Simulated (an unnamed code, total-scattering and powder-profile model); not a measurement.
# ScCd₂P₂: what the settings do to G(r)

Space group I4/mmm (no. 139), a = 3.7238 Å, c = 14.5972 Å.

| site | atom | x | y | z |
| --- | --- | --- | --- | --- |
| 4d | Cd | 1/2 | 0 | 1/4 |
| 2a | Sc | 0 | 0 | 0 |
| 4e | P | 1/2 | 1/2 | 0.0754 |

A made-up structure: cell and coordinates come from a PBEsol relaxation of a made-up starting structure.

Simulated PDF in the usual small-box form: Gaussian pair peaks weighted by bi bj/⟨b⟩² (atomic numbers for X-rays), the baseline −4πρ₀r, resolution damping and a Fourier cut at Qmax. Base settings: X-ray weights (bi = Z), Uiso Cd 0.0078, Sc 0.0098, P 0.0139 Å², Qmax 25 Å⁻¹, Qdamp 0.02 Å⁻¹, Qbroad 0.02 Å⁻¹, δ₂ 1 Å², r up to 10.0 Å.

Maxima of clear prominence from the shortest distance on (24 at most), r in Å (G in Å⁻²): 2.64 (4.3), 3.13 (0.6), 3.73 (2.1), 4.09 (0.4), 5.51 (1.3), 5.90 (2.5), 7.74 (3.0), 8.24 (4.6), 9.03 (-0.7), 9.43 (4.2).

Change: the P site 3 moved by 0.1942 Å.

Maxima: 2.64 (4.2), 3.72 (2.1), 4.08 (0.3), 4.77 (0.2), 5.34 (2.0), 5.91 (2.7), 6.54 (-1.1), 7.74 (3.2), 8.28 (3.8), 9.43 (5.0). Against the base, the maximum nearest 2.64 Å goes from 4.3 to 4.2 Å⁻² (shells may merge or split there), the r.m.s. of G beyond 7.0 Å goes from 2.29 to 2.40 and the largest change of G is -2.0 Å⁻², at 5.0 Å. Distances to the moved atoms change, so their peaks shift or split.

Run time: 62 s on 4 threads of Arm Neoverse V1, shared host (unnamed code, cell relaxation, PBEsol, ScCd2P2, 5 atoms, k-mesh 9×9×9, cutoff 420 eV).

[A formula made up here can match a known compound.]
